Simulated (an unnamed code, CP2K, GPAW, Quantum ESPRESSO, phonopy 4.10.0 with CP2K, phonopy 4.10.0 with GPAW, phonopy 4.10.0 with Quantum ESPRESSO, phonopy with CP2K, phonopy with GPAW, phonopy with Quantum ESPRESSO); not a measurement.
## CaSc (Pm-3m): frozen phonons in the unit cell

Is this structure of CaSc (Pm-3m) stable at the zone centre, and do the programs agree?

Calculated with Quantum ESPRESSO 7.5; DFT PBEsol, scalar-relativistic, plane waves, PseudoDojo norm-conserving pseudopotentials (first level).

Report form: the programs' logs are mostly left out.

The structure was built from a prototype and need not be the compound's stable phase.

### 1. Set-up

It takes space group Pm-3m (No. 221, cubic). Conventional cell: a = 3.993 Å, b = 3.993 Å, c = 3.993 Å, α = 90.00°, β = 90.00°, γ = 90.00°. Nearest to Ca lie 8 Sc at 3.46 Å. Sc has 8 Ca at 3.46 Å nearest. Farther neighbours are not listed.

### 2. A probe with smearing

A cheap run with smearing and empty bands tells whether the crystal has a gap, which sets the smearing width and the k meshes later on.

This step: DFT PBEsol, scalar-relativistic, plane waves, PAW; PAW set soft_1 (unnamed code).

File input.yaml:

```yaml
crystal:
  lattice:
    - [3.992695, 0.0, 0.0]
    - [0.0, 3.992695, 0.0]
    - [0.0, 0.0, 3.992695]
  atoms:
    - { symbol: Ca, position: [0.0, 0.0, 0.0] }
    - { symbol: Sc, position: [0.5, 0.5, 0.5] }
kpoints:
  mp_grid: { grid: [4, 4, 4] }
hamiltonian:
  xc: pbesol
  pseudopotentials: { kind: paw, paw: { folder: soft_1 }, xc_functional: pbe }
scf:
  occupations: { method: gaussian, width: 0.1 }
output:
  forces: true
  stress: true
  eigenvalues: true
```

The run is started by

```
dft run input.yaml --threads 4 --pin off --max-ram 9216MiB --backend cpu --events-out ev --progress --plain --runs-dir out
```

The job ended after 0.46 s (4 threads of Arm Neoverse V1, shared host; peak memory 0.3 GiB; 1.2 s of CPU time).

Worked out from the results:

| Quantity | Value |
| --- | --- |
| pressure | -1.707 GPa |
| volume per atom | 31.82 Å³ |
| gap on the k-mesh | 0 eV |

No gap opens on this mesh, so smearing is kept; the start stands at -1.7 GPa.

### 3. The level's own cell, Quantum ESPRESSO PBEsol

A level has its own equilibrium cell, which is sought here; levels that aren't relaxed below take the first one's cell. Plane waves with PseudoDojo NC potentials: the basis doesn't move with the atoms and converges with the cutoff.

This step: DFT PBEsol, scalar-relativistic, plane waves, PseudoDojo norm-conserving pseudopotentials (Quantum ESPRESSO 7.5).

File relax.py:

```python
import os
import numpy as np
from ase.io import read, write
from ase.calculators.espresso import Espresso, EspressoProfile
from ase.constraints import FixSymmetry
from ase.optimize import BFGS
from ase.filters import FrechetCellFilter

def calculator(label):
    return Espresso(profile=EspressoProfile(command='mpirun -n 4 pw.x -nk 4', pseudo_dir=os.path.abspath('pseudo')), directory=label,
                    pseudopotentials={'Ca': 'Ca.upf', 'Sc': 'Sc.upf'}, kpts=(10, 10, 10),
                    input_data=dict(ecutwfc=81.0, ecutrho=324.0, occupations='smearing', smearing='fd', degauss=0.00735, conv_thr=1e-10,
                                    mixing_beta=0.7, electron_maxstep=200, tprnfor=True, tstress=True, disk_io='none'))

atoms = read('POSCAR')
atoms.set_constraint(FixSymmetry(atoms, symprec=1e-3))
atoms.calc = calculator('relax')
opt = BFGS(FrechetCellFilter(atoms), trajectory='relax.traj')
if not opt.run(fmax=0.002, steps=80):
    raise RuntimeError('relaxation not converged')
print('cell', atoms.cell.cellpar().round(4), 'volume per atom', round(atoms.get_volume() / len(atoms), 4))
```

File POSCAR:

```
Ca Sc
 1.0000000000000000
     3.9926949999999999    0.0000000000000000    0.0000000000000000
     0.0000000000000000    3.9926949999999999    0.0000000000000000
     0.0000000000000000    0.0000000000000000    3.9926949999999999
 Ca  Sc 
   1   1
Direct
  0.0000000000000000  0.0000000000000000  0.0000000000000000
  0.5000000000000000  0.5000000000000000  0.5000000000000000
```

The run is started by

```
python relax.py
```

The steps of the relaxation:

```csv
step,energy less that of the first step (eV),volume (Å³)
1,0.0000,63.65
2,-0.0028,63.29
3,-0.0127,60.58
4,-0.0127,60.69
```

```csv
"conventional cell, symmetrised",before,after,change
a (Å),3.993,3.930,-1.6 %
b (Å),3.993,3.930,-1.6 %
c (Å),3.993,3.930,-1.6 %
volume (Å³/atom),31.82,30.34,-4.7 %
```

Final coordinates:

```
Ca Sc
1.0
     3.92976    0.00000    0.00000
     0.00000    3.92976    0.00000
     0.00000    0.00000    3.92976
Ca Sc
1 1
Direct
  0.00000 0.00000 0.00000
  0.50000 0.50000 0.50000
```

Numbers from this step:

```yaml
volume_per_atom: 30.34 Å³
```

The cutoff is raised for this step, since the stress converges more slowly than the forces and a low one would shrink the cell.

### 4. Forces on displaced atoms, Quantum ESPRESSO PBEsol (own cell)

At the zone centre all cells move alike, so single atoms of the unit cell are moved, by 0.03 Å along the few directions that symmetry leaves unlike.

File forces.py:

```python
import os
import numpy as np
from ase.io import read, write
from ase.calculators.espresso import Espresso, EspressoProfile
from glob import glob

def calculator(label):
    return Espresso(profile=EspressoProfile(command='mpirun -n 4 pw.x -nk 4', pseudo_dir=os.path.abspath('pseudo')), directory=label,
                    pseudopotentials={'Ca': 'Ca.upf', 'Sc': 'Sc.upf'}, kpts=(10, 10, 10),
                    input_data=dict(ecutwfc=70.0, ecutrho=280.0, occupations='smearing', smearing='fd', degauss=0.00735, conv_thr=1e-10,
                                    mixing_beta=0.7, electron_maxstep=200, tprnfor=True, tstress=False, disk_io='none'))

forces = []
for name in sorted(glob('POSCAR-*')):
    atoms = read(name, format='vasp')
    atoms.calc = calculator(name.replace('POSCAR', 'disp'))
    forces.append(atoms.get_forces())
    print(name, 'energy', round(atoms.get_potential_energy(), 6), 'eV  largest force', round(float(abs(forces[-1]).max()), 5), 'eV/A', flush=True)
np.save('forces.npy', np.array(forces))
```

File POSCAR:

```
Ca Sc
 1.0000000000000000
     3.9297624000000018    0.0000000000000000    0.0000000000000000
     0.0000000000000000    3.9297624000000018    0.0000000000000000
     0.0000000000000000    0.0000000000000000    3.9297624000000018
 Ca  Sc 
   1   1
Direct
  0.0000000000000000  0.0000000000000000  0.0000000000000000
  0.5000000000000000  0.5000000000000000  0.5000000000000000
```

File displace.py:

```python
import phonopy
from phonopy.interface.calculator import read_crystal_structure, write_supercells_with_displacements

cell, info = read_crystal_structure('POSCAR', interface_mode='vasp')
ph = phonopy.Phonopy(cell, supercell_matrix=[1, 1, 1], primitive_matrix='P')
ph.generate_displacements(distance=0.03)
write_supercells_with_displacements('vasp', ph.supercell, ph.supercells_with_displacements)
ph.save('phonopy_disp.yaml')
print(len(ph.supercells_with_displacements), 'displaced supercells of', len(ph.supercell), 'atoms')
```

The run is started by

```
python displace.py
python forces.py
```

Hardware: 4 MPI ranks.

The largest force component is 0.095 eV/Å.

### 5. From forces to phonons, Quantum ESPRESSO PBEsol (own cell)

Forces over shifts give the constants, symmetry fills in the rest, and the drift of the forces is removed so that the acoustic modes vanish at Γ.

File phonons.py:

```python
import numpy as np
import phonopy

ph = phonopy.load('phonopy_disp.yaml', produce_fc=False, is_nac=False)
f = np.load('forces.npy')
ph.forces = f - f.mean(axis=1, keepdims=True)
ph.produce_force_constants()
ph.symmetrize_force_constants()
ph.run_qpoints([[0, 0, 0]])
print('THz', np.round(ph.qpoints.frequencies[0], 3))
ph.set_irreps([0, 0, 0], degeneracy_tolerance=0.05)
ph.show_irreps()
```

The run is started by

```
python phonons.py
```

Worked out from the results:

```yaml
highest_optical_zone_centre_mode_no_lo_to_term: 201.8 cm⁻¹
lowest_optical_zone_centre_mode: 201.8 cm⁻¹
```

No LO-TO term; unit eigenvectors of the mass-weighted matrix. The modes at Γ (shares of kinetic energy by element, %):

```csv
mode,frequency (cm⁻¹),symmetry,Ca %,Sc %
1,0.0,T1u,47,53
2,0.0,T1u,47,53
3,0.0,T1u,47,53
4,201.8,T1u,53,47
5,201.8,T1u,53,47
6,201.8,T1u,53,47
```

Displacements in mode 6 (201.8 cm⁻¹), the largest set to 1:
```
Ca1  1.00  0.00  0.00
Sc2 -0.89  0.00  0.00
```

The lowest optical mode at Γ lies at 202 cm⁻¹.

### 6. Forces on displaced atoms, GPAW LDA

Plane waves don't move with the atoms and converge with the cutoff; the PAW setups add fixed atomic parts.

This step: DFT LDA, scalar-relativistic, plane waves, GPAW PAW setups (GPAW 26.7.0).

File forces.py:

```python
import os
import numpy as np
from ase.io import read, write
from gpaw import GPAW, PW, FermiDirac
from glob import glob
from ase.parallel import parprint, world

def calculator(label):
    return GPAW(mode=PW(500), xc='LDA', kpts={'size': (10, 10, 10), 'gamma': True}, occupations=FermiDirac(0.1),
                convergence={'forces': 1e-4, 'density': 1e-7}, maxiter=200, txt=label + '.txt')

forces = []
for name in sorted(glob('POSCAR-*')):
    atoms = read(name, format='vasp')
    atoms.calc = calculator(name.replace('POSCAR', 'disp'))
    forces.append(atoms.get_forces())
    parprint(name, 'energy', round(atoms.get_potential_energy(), 6), 'eV  largest force', round(float(abs(forces[-1]).max()), 5), 'eV/A', flush=True)
if world.rank == 0:
    np.save('forces.npy', np.array(forces))
```

POSCAR is that of step 4.

displace.py is that of step 4.

The run is started by

```
python displace.py
mpirun -n 4 gpaw python forces.py
```

Numbers from this step:

| Quantity | Value |
| --- | --- |
| net force left over, by displaced cell | 0, 0 eV/Å |

The largest force component is 0.089 eV/Å.

### 7. From forces to phonons, GPAW LDA

phonons.py is that of step 5.

The run is started by

```
python phonons.py
```

Worked out from the results:

```yaml
highest_optical_zone_centre_mode_no_lo_to_term: 195.1 cm⁻¹
lowest_optical_zone_centre_mode: 195.1 cm⁻¹
```

No LO-TO term; unit eigenvectors of the mass-weighted matrix. The modes at Γ (shares of kinetic energy by element, %):

```csv
mode,frequency (cm⁻¹),symmetry,Ca %,Sc %
1,0.0,T1u,47,53
2,0.0,T1u,47,53
3,0.0,T1u,47,53
4,195.1,T1u,53,47
5,195.1,T1u,53,47
6,195.1,T1u,53,47
```

The highest optical mode goes from 202 cm⁻¹ in the first level to 195 cm⁻¹ in the same cell, which was relaxed with PBEsol and not with LDA.

### 8. The two compared: Quantum ESPRESSO PBEsol PseudoDojo 70 (own cell) and GPAW LDA 500

Both runs label their modes, so like is set beside like.

Worked out from the results:

```yaml
root_mean_square_difference: 6.74 cm⁻¹
largest_difference: 6.74 cm⁻¹
```

Optical modes, paired by symmetry label. Frequencies side by side, by row:

```csv
q (reciprocal lattice),mode,Quantum ESPRESSO PBEsol PseudoDojo 70 (own cell) (cm⁻¹),GPAW LDA 500 (cm⁻¹)
0 0 0,4,201.8,195.1
0 0 0,5,201.8,195.1
0 0 0,6,201.8,195.1
```

The largest difference on the solved modes is 6.7 cm⁻¹, 3.3 % of the first level's highest frequency, on a mode that goes from 202 to 195 cm⁻¹.

### 9. Forces on displaced atoms, GPAW LDA szp(dzp)

Atomic orbitals (szp(dzp)) on a grid make a smaller and less complete basis than plane waves.

This step: DFT LDA, scalar-relativistic, numerical atomic orbitals (szp(dzp)), GPAW PAW setups (GPAW 26.7.0).

Edit forces.py of step 6 so:

```diff
@@ -3,3 +3,3 @@
 from ase.io import read, write
-from gpaw import GPAW, PW, FermiDirac
+from gpaw import GPAW, FermiDirac
 from glob import glob
@@ -8,4 +8,4 @@
 def calculator(label):
-    return GPAW(mode=PW(500), xc='LDA', kpts={'size': (10, 10, 10), 'gamma': True}, occupations=FermiDirac(0.1),
-                convergence={'forces': 1e-4, 'density': 1e-7}, maxiter=200, txt=label + '.txt')
+    return GPAW(mode='lcao', basis='szp(dzp)', h=0.14, xc='LDA', kpts={'size': (10, 10, 10), 'gamma': True},
+                occupations=FermiDirac(0.1), convergence={'density': 1e-7}, maxiter=200, txt=label + '.txt')
```

POSCAR is that of step 6.

displace.py is that of step 6.

The run is started by

```
python displace.py
mpirun -n 4 gpaw python forces.py
```

Worked out from the results:

- net force left over, by displaced cell: 7.50e-4, 0.00127 eV/Å

The largest force component is 0.089 eV/Å.

### 10. From forces to phonons, GPAW LDA szp(dzp)

phonons.py is that of step 7.

The run is started by

```
python phonons.py
```

Numbers from this step:

```
highest optical zone-centre mode (no LO-TO term) : 194.4 cm⁻¹
lowest optical zone-centre mode                  : 194.4 cm⁻¹
```

No LO-TO term; unit eigenvectors of the mass-weighted matrix. Modes at Γ, with each element's share of the kinetic energy:

```csv
mode,frequency (cm⁻¹),symmetry,Ca %,Sc %
1,0.0,T1u,47,53
2,0.0,T1u,47,53
3,0.0,T1u,47,53
4,194.4,T1u,53,47
5,194.4,T1u,53,47
6,194.4,T1u,53,47
```

The highest optical mode goes from 202 cm⁻¹ in the first level to 194 cm⁻¹ in the same cell, which was relaxed with PBEsol and not with LDA.

### 11. The two compared: Quantum ESPRESSO PBEsol PseudoDojo 70 (own cell) and GPAW LDA szp(dzp)

Numbers from this step:

- root-mean-square difference: 7.45 cm⁻¹
- largest difference: 7.45 cm⁻¹

Optical modes, paired by symmetry label. Frequencies side by side, by row:

```csv
q (reciprocal lattice),mode,Quantum ESPRESSO PBEsol PseudoDojo 70 (own cell) (cm⁻¹),GPAW LDA szp(dzp) (cm⁻¹)
0 0 0,4,201.8,194.4
0 0 0,5,201.8,194.4
0 0 0,6,201.8,194.4
```

The largest difference on the solved modes is 7.5 cm⁻¹, 3.7 % of the first level's highest frequency, on a mode that goes from 202 to 194 cm⁻¹.

### 12. Forces on displaced atoms, CP2K GFN1-xTB

Extended tight binding keeps a minimal basis and fitted matrix elements, to save cost against DFT; its parameters were fitted to molecules.

This step: GFN1-xTB tight binding, periodic (CP2K 2026.2).

File forces.py:

```python
import os
import numpy as np
from ase.io import read, write
from ase.calculators.cp2k import CP2K
from glob import glob

INP = '''&FORCE_EVAL
 &DFT
  &QS
   METHOD xTB
   EPS_DEFAULT 1E-12
   &XTB
    GFN_TYPE 1
    DO_EWALD T
    CHECK_ATOMIC_CHARGES F
   &END
  &END
  &POISSON
   &EWALD
    EWALD_TYPE SPME
    ALPHA 1.0
    GMAX 75
   &END
  &END
  &KPOINTS
   SCHEME MONKHORST-PACK 10 10 10
   GAMMA_CENTERED T
  &END
  &SCF
   EPS_SCF 1E-6
   SCF_GUESS ATOMIC
   ADDED_MOS 8
   &DIAGONALIZATION
   &END
   &MIXING
    METHOD BROYDEN_MIXING
    ALPHA 0.2
    NBUFFER 10
   &END
   &SMEAR
    METHOD FERMI_DIRAC
    ELECTRONIC_TEMPERATURE 1160
   &END
  &END
 &END
&END'''

def calculator(label):
    return CP2K(command='mpirun -n 4 cp2k.psmp -s', label=label, xc=None, basis_set=None, basis_set_file=None, potential_file=None,
                pseudo_potential=None, cutoff=None, max_scf=200, poisson_solver=None, stress_tensor=False, print_level='MEDIUM', inp=INP)

forces = []
for name in sorted(glob('POSCAR-*')):
    atoms = read(name, format='vasp')
    atoms.calc = calculator(name.replace('POSCAR', 'disp'))
    forces.append(atoms.get_forces())
    print(name, 'energy', round(atoms.get_potential_energy(), 6), 'eV  largest force', round(float(abs(forces[-1]).max()), 5), 'eV/A', flush=True)
    atoms.calc.close()
np.save('forces.npy', np.array(forces))
```

POSCAR is that of step 9.

displace.py is that of step 9.

The run is started by

```
python displace.py
python forces.py
```

Worked out from the results:

- net force left over, by displaced cell: 0, 0 eV/Å

The largest force component is 0.030 eV/Å.

### 13. Force constants by phonopy, CP2K GFN1-xTB

phonons.py is that of step 10.

The run is started by

```
python phonons.py
```

Numbers from this step:

* highest optical zone-centre mode (no LO-TO term): 112.4 cm⁻¹
* lowest optical zone-centre mode: 112.4 cm⁻¹

No LO-TO term; unit eigenvectors of the mass-weighted matrix. The modes at Γ (shares of kinetic energy by element, %):

```csv
mode,frequency (cm⁻¹),symmetry,Ca %,Sc %
1,0.0,T1u,47,53
2,0.0,T1u,47,53
3,0.0,T1u,47,53
4,112.4,T1u,53,47
5,112.4,T1u,53,47
6,112.4,T1u,53,47
```

The highest optical mode goes from 202 cm⁻¹ in the first level to 112 cm⁻¹ in the same cell, which was relaxed with PBEsol and not with GFN1-xTB.

### 14. Side by side: Quantum ESPRESSO PBEsol PseudoDojo 70 (own cell) and CP2K GFN1-xTB

Numbers from this step:

```
root-mean-square difference : 89.43 cm⁻¹
largest difference          : 89.43 cm⁻¹
```

Optical modes, paired by symmetry label. Frequencies side by side, by row:

```csv
q (reciprocal lattice),mode,Quantum ESPRESSO PBEsol PseudoDojo 70 (own cell) (cm⁻¹),CP2K GFN1-xTB (cm⁻¹)
0 0 0,4,201.8,112.4
0 0 0,5,201.8,112.4
0 0 0,6,201.8,112.4
```

The largest difference on the solved modes is 89.4 cm⁻¹, 44 % of the first level's highest frequency, on a mode that goes from 202 to 112 cm⁻¹.

### 15. All levels side by side

Results are set side by side.

Optical modes at the zone centre, no LO-TO term. Levels:

```csv
level,volume (Å³/atom),highest (cm⁻¹),median (cm⁻¹),lowest optical (cm⁻¹),imaginary modes
Quantum ESPRESSO PBEsol PseudoDojo 70 (own cell),30.34,201.8,201.8,201.8,0
GPAW LDA 500,30.34,195.1,195.1,195.1,0
GPAW LDA szp(dzp),30.34,194.4,194.4,194.4,0
CP2K GFN1-xTB,30.34,112.4,112.4,112.4,0
```

The highest mode spans 112.4 to 201.8 cm⁻¹ over the rows.

### 16. Summary of results

* space group after relaxation: Pm-3m
* highest and lowest optical mode, Quantum ESPRESSO PBEsol PseudoDojo 70 (own cell): 202 and 202 cm⁻¹
* highest and lowest optical mode, GPAW LDA 500: 195 and 195 cm⁻¹
* highest and lowest optical mode, GPAW LDA szp(dzp): 194 and 194 cm⁻¹
* highest and lowest optical mode, CP2K GFN1-xTB: 112 and 112 cm⁻¹
* highest optical zone-centre mode (no LO-TO term) (first level): 201.8 cm⁻¹

With Quantum ESPRESSO PBEsol the optical modes of CaSc at the zone centre lie at 202 cm⁻¹, so it is stable at Γ. In the first level's cell, GPAW LDA 500 misses Quantum ESPRESSO PBEsol PseudoDojo 70 by 3.3 %, and CP2K GFN1-xTB, the farthest, misses it by 44 % of its highest frequency (root mean square). Of the further levels GPAW LDA 500 and GPAW LDA szp(dzp) stand closest, 0.35 % apart by the same measure, nearer to each other than either is to the first. No row of the table has an imaginary mode at the zone centre; other wavevectors were not solved. Fitted and semiempirical models are trusted only near the systems that they were fitted to. These are harmonic frequencies at zero temperature: anharmonic shifts and linewidths and thermal expansion are left out. In a metal the frequencies hang on the k mesh and the smearing, most of all near Kohn anomalies. The runs are without spin polarisation, although the cell has an odd electron count or an open d or f shell, so a magnetic state was not tested. The unnamed code's run uses PAW files made for PBE under another functional. The structure is a hypothetical one, built on a prototype. The electrons are smeared by 0.0999611 and 0.1 eV in the forces, which acts like an electron temperature; in a metal or semimetal, modes can move by several per cent with it and with the k mesh.

[Host names and launcher messages were left out of these logs when they were recorded.]

[Logs are printed without paths, hosts, clocks, repeated set-up lines and the standing remarks that a program may print on its own settings, such as how far it seeks lower states.]

[Hosts, paths, dates, database ids (printed as entryN), source tags and the programs' standing remarks are cut or masked in the printed files.]
